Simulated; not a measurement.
**What other settings do to the phonons of BeBi3 (built on the sites of a database entry of SrBi3)**

Aim: a phonon run on BeBi3 (built on the sites of a database entry of SrBi3) at the usual settings, then tests of other inputs against it.

Program: an electronic-structure code. Level of theory: DFT PBEsol, scalar-relativistic, plane waves, norm-conserving pseudopotentials. Results are calculated unless marked as measured.

The structure was built from a prototype and need not be the compound's stable phase.

## 1. The structure

The structure is cubic, space group Pm-3m (No. 221). The conventional cell has a = 4.731 Å, b = 4.731 Å, c = 4.731 Å, α = 90.00°, β = 90.00°, γ = 90.00°. Be has 12 Bi at 3.35 Å nearest. Nearest to Bi lie 4 Be at 3.35 Å and 8 Bi at 3.35 Å. Farther neighbours are not listed.

As a file:

```cif
data_structure
_symmetry_space_group_name_H-M 'Pm-3m'
_symmetry_Int_Tables_number 221
_cell_length_a 4.7310
_cell_length_b 4.7310
_cell_length_c 4.7310
_cell_angle_alpha 90.000
_cell_angle_beta 90.000
_cell_angle_gamma 90.000
_cell_volume 105.89
loop_
_atom_site_label
_atom_site_type_symbol
_atom_site_symmetry_multiplicity
_atom_site_Wyckoff_symbol
_atom_site_fract_x
_atom_site_fract_y
_atom_site_fract_z
_atom_site_occupancy
Be1 Be 1 a 0.00000 0.00000 0.00000 1
Bi1 Bi 3 c 0.50000 0.50000 0.00000 1
```

## 2. Zone-centre response

The cell comes from relaxations at this level that are not shown. The zone centre comes first: it holds the modes that light can see, as far as symmetry allows. No field response is asked, since the mesh shows no gap.

Input file input.yaml:

```yaml
crystal:
  lattice:
    - [4.7310176949, 0.0, 0.0]
    - [0.0, 4.7310176949, 0.0]
    - [0.0, 0.0, 4.7310176949]
  atoms:
    - { symbol: Be, position: [0.0, 0.0, 0.0] }
    - { symbol: Bi, position: [0.5, 0.5, 0.0] }
    - { symbol: Bi, position: [0.5, 0.0, 0.5] }
    - { symbol: Bi, position: [0.0, 0.5, 0.5] }
kpoints:
  mp_grid: { grid: [10, 10, 10] }
hamiltonian:
  xc: pbesol
  pseudopotentials: { kind: nc }
scf:
  occupations: { method: methfessel_paxton, width: 0.2 }
output:
  eigenvalues: true
phonons:
  method: dfpt
```

The run is started by

```
> dft run input.yaml --threads 8 --pin off --max-ram 14336MiB --backend cpu --events-out ev --progress --plain --runs-dir out
```

Numbers of over 12 decimals in the logs are rounded to 6 here.

Output:

```text
zone centre: on kpoints.mp_grid the ground state, and the responses unless they are solved on pairs of k-points, stand on 216 of the mesh's 1000 k-points, reduced under 8 symmetry operations, with k and −k counted as one. Each operation leaves every solved displacement unchanged or reverses it
Engine: dft, aarch64-unknown-linux-gnu
Pseudopotentials: kind: nc
Pseudopotential: Be, nc, valence charge 4, recommended cutoff 1197.300995 eV (normal), Be.nc.paw (PseudoDojo's, or run here from an input of PseudoDojo's: the run reads no file of this project's for it)
Pseudopotential: Bi, nc, valence charge 15, recommended cutoff 897.975746 eV (normal), Bi.nc.paw (PseudoDojo's, or run here from an input of PseudoDojo's: the run reads no file of this project's for it)
Functional definition: PBEsol
  exchange = pbesol_x
  correlation = pbesol_c
Crystal: 4 atoms, lattice volume = 105.892 Å³
Basis set: ecut = 1197.300995 eV, 9939 PW (Γ), exchange–correlation on 108×108×108 points (8 copies of the dense FFT grid, shifted against one another)
Bands: 30, of which v1, the nominal top of the filled ones, is band 25 counted from 1 (24 counted from 0)
Symmetry: 48 space group operations
k-points: 216 of 1000 (irreducible under 8 space group operations)
Non-local potential: Be, projectors of the file, l = 0: 2, l = 1: 2
Non-local potential: Bi, projectors of the file, l = 0: 2, l = 1: 2, l = 2: 2, l = 3: 2
Initial density: superposition of atomic densities (chi_scale 0.1, normalization cell, long waves kept (reshape's long-wave potential 0.01 eV rms))
Initial wavefunctions: pseudopotential atomic-orbital guess
Functional: x = pbesol(κ = 0.804, μ = 0.123457), c = pbesol(β = 0.046)
SCF iter   1: F=—  HF=-7043.575620 eV  |F-HF|=—  |Δ(HF+E_count)|=         —  Δρ=1.27e-2  dr2=4.73e-1  ethr=3.10e-3  ⟨swp⟩=6.2  Hψ=27053  notcnv=0
preconditioner: auto → Kerker (q_TF=auto, 2.399 Å⁻¹)  [metal: Δε(μ)=0.030 eV  Ē_g=18.504 eV  σ=0.200 eV  W_gap=0.13  n_scr=26 (ndim 8)  ℏωp=24.7 eV  f_vac=0.000  D(μ)=2.53/eV (n_scr^D=18)]
SCF iter   2: F=—  HF=-7043.497030 eV  |F-HF|=—  |Δ(HF+E_count)|=   7.86e-2  S|Δr|=    0.00e0  Δρ=7.72e-3  dr2=1.51e-1  ethr=9.65e-4  ⟨swp⟩=1.0  Hψ=8218  notcnv=0
SCF iter   3: F=—  HF=-7043.462793 eV  |F-HF|=—  |Δ(HF+E_count)|=   3.42e-2  S|Δr|=    0.00e0  Δρ=1.46e-3  dr2=2.34e-3  ethr=3.09e-4  ⟨swp⟩=2.6  Hψ=9564  notcnv=0
SCF iter   4: F=—  HF=-7043.462735 eV  |F-HF|=—  |Δ(HF+E_count)|=   5.79e-5  S|Δr|=    0.00e0  Δρ=2.82e-4  dr2=4.98e-5  ethr=4.77e-6  ⟨swp⟩=2.6  Hψ=10360  notcnv=0  defer=13
SCF iter   5: F=—  HF=-7043.462725 eV  |F-HF|=—  |Δ(HF+E_count)|=   9.99e-6  S|Δr|=    0.00e0  Δρ=6.02e-5  dr2=5.60e-6  ethr=1.02e-7  ⟨swp⟩=2.5  Hψ=12112  notcnv=0  defer=13
SCF iter   6: F=—  HF=-7043.462731 eV  |F-HF|=—  |Δ(HF+E_count)|=   5.86e-6  S|Δr|=    0.00e0  Δρ=1.44e-5  dr2=4.44e-7  ethr=1.14e-8  ⟨swp⟩=2.1  Hψ=8013  notcnv=0  defer=13
SCF iter   7: F=—  HF=-7043.462977 eV  |F-HF|=—  |Δ(HF+E_count)|=   2.46e-4  S|Δr|=    0.00e0  Δρ=4.39e-6  dr2=1.42e-8  ethr=9.07e-10  ⟨swp⟩=2.0  Hψ=8235  notcnv=0  defer=72
SCF iter   8: F=—  HF=-7043.462977 eV  |F-HF|=—  |Δ(HF+E_count)|=  8.37e-10  S|Δr|=    0.00e0  Δρ=7.37e-7  dr2=4.77e-10  ethr=2.89e-11  ⟨swp⟩=2.3  Hψ=9652  notcnv=0  defer=72
SCF iter   9: F=—  HF=-7043.462977 eV  |F-HF|=—  |Δ(HF+E_count)|=  6.18e-11  S|Δr|=    0.00e0  Δρ=1.61e-7  dr2=1.33e-11  ethr=1.00e-12  ⟨swp⟩=2.1  Hψ=11595  notcnv=0  defer=72
SCF iter  10: F=-7043.462977 eV  HF=-7043.462977 eV  |F-HF|=9.09e-13  |Δ(HF+E_count)|=  9.09e-13  S|Δr|=    0.00e0  Δρ=4.09e-8  dr2=1.33e-12  ethr=1.00e-12  ⟨swp⟩=9.0  Hψ=36198  notcnv=0
SCF 1 converged in 10 iterations: F = -7043.462977 eV  dr2 = 1.33e-12
DFPT response loops at Γ: preconditioner auto → Kerker (q_TF=auto, 2.399 Å⁻¹) (partly filled bands, converged f_vac=0.000); β = 1.00, the filter's whole step (`scf.mixing.beta` (0.50) is not read by the response loops under this deck's `scf.mixing.preconditioner`; to damp them name `kerker` or `kerker_dos`, under which they read `scf.mixing.beta`, and type it under 1.00, their step now; both keys bind the ground state too); Broyden in place of MSR1
SCF converged after 10 iterations
Stability not checked: this state was not tested for a lower state beside it, because cold or Methfessel-Paxton smearing, or corrected tetrahedra, fill the levels in a way that the test cannot read (fill_not_monotonic; see scf.lower_state_search)
Free energy (F): -7043.462977 eV
Harris-Foulkes:  -7043.462977 eV  (|F-HF|=9.09e-13)
Internal energy: -7043.464368 eV  (E = F + TS)
E sigma→0 (E₀):  -7043.463325 eV
Entropy (-TS):   0.001391 eV (0.348 meV/atom)
Fermi energy:    11.049878 eV
--- Per-component energies (eV) ---
  E_band       = -442.216571
  E_kinetic    = 3422.214481
  E_local      = -4048.317686  (includes V_loc(G=0)·N_el)
  E_nonlocal   = -1528.518945
  E_hartree    = 1406.480501
  E_xc         = -1795.740434
  E_vxc        = -1100.555474  (∫ρ·V_xc dr)
  E_ewald      = -4499.582285
  E_smearing   = 0.001391  (= −TS)
  E_closure    = 0.000000  (closes the sum)
  Σ components = -7043.462977   (vs F -7043.462977, Δ=0.00e0)
--- Band table (eV; the first three rows and the last of 216) ---
  k-point 0: bands = [... 21 lower, 6.8193, 9.4021, 12.1613, 12.1613, 12.1613, 12.9549, 12.9549, 12.9549, ... 1 higher]
  k-point 1: bands = [... 21 lower, 6.9535, 9.6119, 11.8862, 11.9841, 11.9841, 12.6476, 12.8794, 12.8794, ... 1 higher]
  k-point 2: bands = [... 21 lower, 7.2531, 10.2031, 11.3215, 11.3755, 11.3755, 12.0333, 12.9622, 12.9622, ... 1 higher]
  k-point 215: bands = [... 21 lower, 6.2477, 6.2477, 8.6729, 15.4345, 15.4345, 15.9588, 15.9588, 15.9588, ... 1 higher]
--- Phonons (Γ-DFPT): 3 representative perturbations + reference, on 216 of 1000 k-points (Σ response iterations 12) ---
  k mesh reduced under 8 symmetry operations, with k and −k counted as one. Each operation leaves every solved displacement unchanged or reverses it
  ASR residual: 5.169e-5 → 0.000e0 eV/Å²; symmetrization residual: 1.691e-6 eV/Å²
  ASR residual per site (eV/Å²): 2.23e-5 5.17e-5 5.17e-5 5.17e-5
  Γ frequencies (cm⁻¹): -157.87 -157.87 -157.87 -36.53 -36.53 -36.53 0.00 0.00 0.00 87.79 87.79 87.79
  non-analytic LO–TO correction: not included (Born effective charges unavailable; polar crystals: no LO–TO splitting at Γ)
```

It took 2.4 min on 8 threads of Arm Neoverse V2, shared host; peak memory 9.1 GiB; 19 min of CPU time.

Reading the cycles: dr2 is the Hartree energy of the density residual (eV), the measure of convergence; HF is the Harris–Foulkes estimate of the energy, which meets the free energy F at convergence.

This step gave:

* volume per atom: 26.47 Å³
* gap on the k-mesh: 0 eV
* sum-rule residual before enforcement: 5.17e-5 eV/Å²
* point group: m-3m
* highest optical mode at the zone centre (no LO-TO term): 87.79 cm⁻¹
* lowest optical zone-centre mode: -157.9 cm⁻¹

Patterns of degenerate modes are one choice out of their space. The modes at Γ (shares of kinetic energy by element, %) (negative means imaginary):

```csv
mode,frequency (cm⁻¹),symmetry,Be %,Bi %
1,-157.9,T1u,98,2
2,-157.9,T1u,98,2
3,-157.9,T1u,98,2
4,-36.5,T2u,0,100
5,-36.5,T2u,0,100
6,-36.5,T2u,0,100
7,0.0,acoustic,1,99
8,0.0,acoustic,1,99
9,0.0,acoustic,1,99
10,87.8,T1u,0,100
11,87.8,T1u,0,100
12,87.8,T1u,0,100
```

Displacements in mode 2 (-157.9 cm⁻¹), the largest set to 1:
```
Be1  0.00 -0.12  1.00
Bi2  0.00  0.00 -0.02
Bi3  0.00  0.00 -0.01
Bi4  0.00  0.00 -0.01
```

Displacements in mode 10 (87.8 cm⁻¹), the largest set to 1:
```
Be1 -0.01 -0.04  0.18
Bi2  0.02  0.12  1.00
Bi3  0.02 -0.24 -0.50
Bi4 -0.05  0.12 -0.50
```

Before it was imposed, the acoustic sum rule was missed by 5.2e-5 eV/Å². Small misses are needed for a sound result but don't prove that mesh and cutoff are converged. The lowest optical mode is imaginary, 157.9i cm⁻¹, so the energy falls along it.

## 3. The dispersion

Stability and thermal properties need the whole zone. Linear response on a 2×2×2 q mesh gives force constants as far as a supercell of that size would.

Edit input.yaml of step 2 so:

```diff
@@ -21 +21,8 @@
   method: dfpt
+  qmesh: [2, 2, 2]
+  temperatures: { t_max: 1000, t_step: 50 }
+  qpath:
+    path:
+      - [[0.0, 0.0, 0.0], [0.0, 0.5, 0.0], [0.5, 0.5, 0.0], [0.0, 0.0, 0.0], [0.5, 0.5, 0.5], [0.0, 0.5, 0.0]]
+      - [[0.5, 0.5, 0.5], [0.5, 0.5, 0.0]]
+    npoints: 10
```

Output:

```text
[...]
Crystal: 4 atoms, lattice volume = 105.892 Å³
Basis set: ecut = 1197.300995 eV, 9939 PW (Γ), exchange–correlation on 108×108×108 points (8 copies of the dense FFT grid, shifted against one another)
Bands: 30, of which v1, the nominal top of the filled ones, is band 25 counted from 1 (24 counted from 0)
Symmetry: 48 space group operations
k-points: 56 of 1000
[...]
SCF iter   1: F=—  HF=-7043.575623 eV  |F-HF|=—  |Δ(HF+E_count)|=         —  Δρ=1.27e-2  dr2=4.73e-1  ethr=3.10e-3  ⟨swp⟩=6.1  Hψ=7014  notcnv=0
[...]
SCF iter  10: F=-7043.462977 eV  HF=-7043.462977 eV  |F-HF|=1.82e-12  |Δ(HF+E_count)|=  9.09e-13  S|Δr|=    0.00e0  Δρ=4.44e-8  dr2=1.52e-12  ethr=1.00e-12  ⟨swp⟩=9.2  Hψ=9427  notcnv=0
SCF 1 converged in 10 iterations: F = -7043.462977 eV  dr2 = 1.52e-12
phonons: the bands overlap, so this run is a metal and interpolates without the dipole-dipole term. If the crystal is really an insulator or semiconductor, its LO-TO splitting is missing
NSCF: frozen V_eff on 56 k-points
WARN: eigensolver did not converge (k=0): 1 band(s) unlocked after 20 sweeps at ethr=2.33e-12 eV (storage-precision floor; scheduled 1.00e-12 eV) (lowest unlocked band 29, counted from 0; max residual 2.54e-5 eV among the unlocked bands, 2.54e-5 eV over every band; other slots of this pass that fall short are told together in one closing line; warning suppressed until the next SCF loop or pass starts)
WARN: eigensolver did not converge in 7 slots of this pass, the one above among them; of largest residual over every band (k=6): 1 band(s) unlocked (lowest unlocked band 29, counted from 0; max residual 8.15e-4 eV among the unlocked bands, 8.15e-4 eV over every band); of lowest unlocked band (k=0): band 29
[...]
DFPT response loops at q = (0, 0, 0) (fractional): preconditioner auto → Kerker (q_TF=auto, 2.399 Å⁻¹) (partly filled bands, converged f_vac=0.000); β = 1.00, the filter's whole step (`scf.mixing.beta` (0.50) is not read by the response loops under this deck's `scf.mixing.preconditioner`; to damp them name `kerker` or `kerker_dos`, under which they read `scf.mixing.beta`, and type it under 1.00, their step now; both keys bind the ground state too); Broyden in place of MSR1
[...]
SCF converged after 10 iterations
[...]
Free energy (F): -7043.462977 eV
[...]
Internal energy: -7043.464368 eV  (E = F + TS)
E sigma→0 (E₀):  -7043.463325 eV
Entropy (-TS):   0.001391 eV (0.348 meV/atom)
Fermi energy:    11.049878 eV
[...]
--- Band table (eV; the first three rows and the last of 56) ---
  k-point 0: bands = [... 21 lower, 6.8193, 9.4021, 12.1613, 12.1613, 12.1613, 12.9549, 12.9549, 12.9549, ... 1 higher]
  k-point 1: bands = [... 21 lower, 6.9535, 9.6119, 11.8862, 11.9841, 11.9841, 12.6476, 12.8794, 12.8794, ... 1 higher]
  k-point 2: bands = [... 21 lower, 7.2531, 10.2031, 11.3215, 11.3755, 11.3755, 12.0333, 12.9622, 12.9622, ... 1 higher]
  k-point 55: bands = [... 21 lower, 6.2477, 6.2477, 8.6729, 15.4345, 15.4345, 15.9588, 15.9588, 15.9588, ... 1 higher]
--- Phonons (Γ-DFPT): 3 representative perturbations + reference (Σ response iterations 9) ---
  ASR residual: 6.348e-5 → 0.000e0 eV/Å²; symmetrization residual: 1.991e-6 eV/Å²
  ASR residual per site (eV/Å²): 1.36e-5 6.35e-5 6.35e-5 6.35e-5
[...]
--- Phonons (arbitrary-q DFPT): 4 irreducible q on the 2×2×2 mesh ---
  q = [0.0000, 0.0000, 0.0000] (star 1, of the zone-centre solve; hermiticity 1.06e-6, symmetrization 6.11e-14): -157.87 -157.87 -157.87 -36.53 -36.53 -36.53 -0.00 0.00 0.00 87.79 87.79 87.79
  q = [0.0000, 0.0000, -0.5000] (star 3, 7 solved perturbations in 1332 linear systems a pass and spin channel, the states on 216 of 1000 k-point pairs; hermiticity 4.53e-7, symmetrization 7.42e-13, the responses' own estimated error 1.7e-5 eV/Å²): -130.97 -130.97 -68.81 -16.22 -16.22 37.37 38.12 38.12 60.75 82.87 82.87 91.72
[...]
sum rule: each row above includes the acoustic sum rule's correction from the zone centre's row sums; it moved no ω² by more than (0.64 cm⁻¹)²
  mesh force constants: q→R imaginary residual 1.07e-18; ASR residual 6.348e-5 → 0.000e0 eV/Å²; symmetrization residual 1.554e-15 eV/Å²
  interpolated dispersion: 62 rows × 12 modes
  density of states and harmonic sums: on the 14×14×14 q-mesh, interpolated from the force constants of a 2×2×2 supercell (no non-analytic term)
  largest difference from the sums on the solved wave vectors: F 2.40e-2 eV, S 2.83e-5 and C_V 2.82e-6 eV/K
  zero-point energy: 0.023962 eV/cell   skipped modes (ω ≤ 0): 639, of them read as no rigid motion or as one in doubt: 636 (5.282e0 modes/cell left out, lowest -157.87 cm⁻¹)   left out of the sums: 4.40e-1 of the cell's modes: C_V's classical limit lies that fraction below 3 k_B per atom; for a crystal, a wire or a layer, F and S can be off by more, and a phonons.interpolated_qmesh denser along its periods is the remedy for the sampling
```

Wall time 10 min (8 threads); peak memory 6.2 GiB; 81 min of CPU time.

This step gave:

* sum-rule residual before enforcement: 6.35e-5 eV/Å²
* lowest frequency on the path: -157.9 cm⁻¹
* highest frequency on the path or at a solved wavevector: 108.9 cm⁻¹
* lowest mode on the q mesh (acoustic modes at Γ apart): -157.9 cm⁻¹

Frequencies (cm⁻¹) solved at each irreducible wavevector; negative means imaginary. Frequencies by wavevector, by row:

```csv
q in reciprocal lattice units,star,mode 1,mode 2,mode 3,mode 4,mode 10,mode 11,mode 12
0 0 0,1,-157.9,-157.9,-157.9,-36.5,87.8,87.8,87.8
0 0 -0.5,3,-131,-131,-68.8,-16.2,82.9,82.9,91.7
0 -0.5 -0.5,3,-116.9,-116.9,-105.4,-39,62.1,75.3,83
-0.5 -0.5 -0.5,1,-144.9,-144.9,-144.9,-49.2,67.1,67.1,108.9
```

Symmetry leaves 4 wavevectors to solve. The lowest mode among them, the acoustic zeros apart, lies at Γ and is imaginary, 157.9i cm⁻¹, so the energy falls along it.

## 4. Test: looser force threshold

The change under test: looser force threshold. Small displacements give small forces, which a loose threshold can swamp. Against the base run the input also has finite displacements, to which this key belongs, in place of linear response, in the unit cell and a cap on SCF iterations.

input.yaml, the sections that differ from step 3:

```yaml
scf:
  occupations: { method: methfessel_paxton, width: 0.2 }
  max_iter: 70
phonons:
  method: fd
  supercell: [1, 1, 1]
  dr2_threshold: 0.0001
  amplitude: 0.002
# crystal, kpoints, hamiltonian, output: as in step 3
```

Output:

```text
Warning: phonons.dr2_threshold = 1e-4 eV is looser than this run's default, which is 1e-7 eV or tighter. The error in the forces grows as the threshold's square root, so leave the key out unless less accurate forces are enough
[...]
Crystal: 4 atoms, lattice volume = 105.892 Å³
Basis set: ecut = 1197.300995 eV, 9939 PW (Γ), exchange–correlation on 108×108×108 points (8 copies of the dense FFT grid, shifted against one another)
Bands: 30, of which v1, the nominal top of the filled ones, is band 25 counted from 1 (24 counted from 0)
Symmetry: 48 space group operations
k-points: 56 of 1000
[...]
SCF iter   1: F=—  HF=-7043.575615 eV  |F-HF|=—  |Δ(HF+E_count)|=         —  Δρ=1.27e-2  dr2=4.73e-1  ethr=3.10e-3  ⟨swp⟩=6.1  Hψ=7015  notcnv=0
[...]
SCF iter   5: F=-7043.462975 eV  HF=-7043.462978 eV  |F-HF|=2.70e-6  |Δ(HF+E_count)|=   1.11e-5  S|Δr|=    0.00e0  Δρ=6.06e-5  dr2=5.80e-6  ethr=1.03e-7  ⟨swp⟩=11.9  Hψ=11263  notcnv=0
SCF 1 converged in 5 iterations: F = -7043.462975 eV  dr2 = 5.80e-6
Symmetry: 6 space group operations
k-points: 116 of 1000 (time reversal used)
[...]
iter 1 solved again at ethr=1.40e-8 eV; its pass at ethr=3.10e-3 eV (dr2=6.88e-6 eV) is discarded
[...]
SCF iter   2: F=-7043.462977 eV  HF=-7043.462979 eV  |F-HF|=1.87e-6  |Δ(HF+E_count)|=   5.62e-6  S|Δr|=    0.00e0  Δρ=5.57e-5  dr2=3.80e-6  ethr=1.40e-8  ⟨swp⟩=6.0  Hψ=13998  notcnv=0
SCF 2 converged in 2 iterations: F = -7043.462977 eV  dr2 = 3.80e-6
Symmetry: 2 space group operations
k-points: 282 of 1000 (time reversal used)
[...]
SCF iter   2: F=-7043.462973 eV  HF=-7043.462974 eV  |F-HF|=1.57e-6  |Δ(HF+E_count)|=   5.63e-6  S|Δr|=    0.00e0  Δρ=4.19e-5  dr2=3.28e-6  ethr=1.27e-8  ⟨swp⟩=6.3  Hψ=38813  notcnv=0
SCF 3 converged in 2 iterations: F = -7043.462973 eV  dr2 = 3.28e-6
WARN: the harmonic batch's force constants are those of the typed 0.002 Å and are not confirmed by those of another step (scf.occupations.method, Limitations): at a shorter step the SCFs' stop would leave too much of the work: a tighter phonons.dr2_threshold lets one be taken
SCF converged after 5 iterations
[...]
Free energy (F): -7043.462975 eV
[...]
Internal energy: -7043.464348 eV  (E = F + TS)
E sigma→0 (E₀):  -7043.463318 eV
Entropy (-TS):   0.001374 eV (0.343 meV/atom)
Fermi energy:    11.050025 eV
[...]
--- Band table (eV; the first three rows and the last of 56) ---
  k-point 0: bands = [... 21 lower, 6.8196, 9.4019, 12.1612, 12.1612, 12.1612, 12.9552, 12.9552, 12.9552, ... 1 higher]
  k-point 1: bands = [... 21 lower, 6.9538, 9.6118, 11.8861, 11.9841, 11.9841, 12.6478, 12.8796, 12.8796, ... 1 higher]
  k-point 2: bands = [... 21 lower, 7.2533, 10.2031, 11.3214, 11.3755, 11.3755, 12.0336, 12.9624, 12.9624, ... 1 higher]
  k-point 55: bands = [... 21 lower, 6.2475, 6.2475, 8.6725, 15.4353, 15.4353, 15.9588, 15.9588, 15.9588, ... 1 higher]
--- Phonons: 2 displaced members + reference (amplitude 0.002 Å, Σ member SCF iterations 4) ---
  symmetry images taken by strict's conditions (phonons.symmetry_images: auto; settled by no image being taken that strict refuses)
  ASR residual: 5.122e-2 → 0.000e0 eV/Å²; symmetrization residual: 1.102e-2 eV/Å²
  largest component of a force at the reference: 2.3e-28 eV/Å
  ASR residual per site (eV/Å²): 1.06e-4 5.12e-2 5.12e-2 5.12e-2
[...]
```

Wall time 31 s (8 threads); peak memory 2.9 GiB; 3.9 min of CPU time.

The run finished. A setting was moved off its sound value on purpose, so it serves as a test and not as the result.

The fault put into the input: a force threshold too loose for the displacement.

## 5. Outcome

```json
{
  "highest optical mode at the zone centre (no LO-TO term), base": "87.8 cm⁻¹",
  "lowest optical zone-centre mode, base": "-158 cm⁻¹"
}
```

In words: With finite displacements and looser force threshold in place of linear response, the modes at Γ move by up to 4.0 cm⁻¹, and the result is not to be trusted. The base run itself has imaginary modes: it ran to its end, but the structure is not a minimum. With no gap, or one that is small against the smearing, the frequencies hang on the k mesh and the smearing, most of all near Kohn anomalies. The phonon runs are without spin polarisation, although the cell has an odd electron count. Spin-orbit coupling is left out, which can matter for the heavy elements here. A phonon run warned that its eigensolver left some bands unconverged in a pass. The starting cell was built on a prototype and not taken from a measurement, so the phase need not exist. These are harmonic frequencies at zero temperature: anharmonic shifts, linewidths and thermal expansion are left out.

[Logs are printed without paths, hosts, clocks, repeated set-up lines and the standing remarks that a program may print on its own settings, such as how far it seeks lower states.]

[Hosts, paths, dates, database ids (printed as entryN), source tags and the programs' standing remarks are cut or masked in the printed files.]
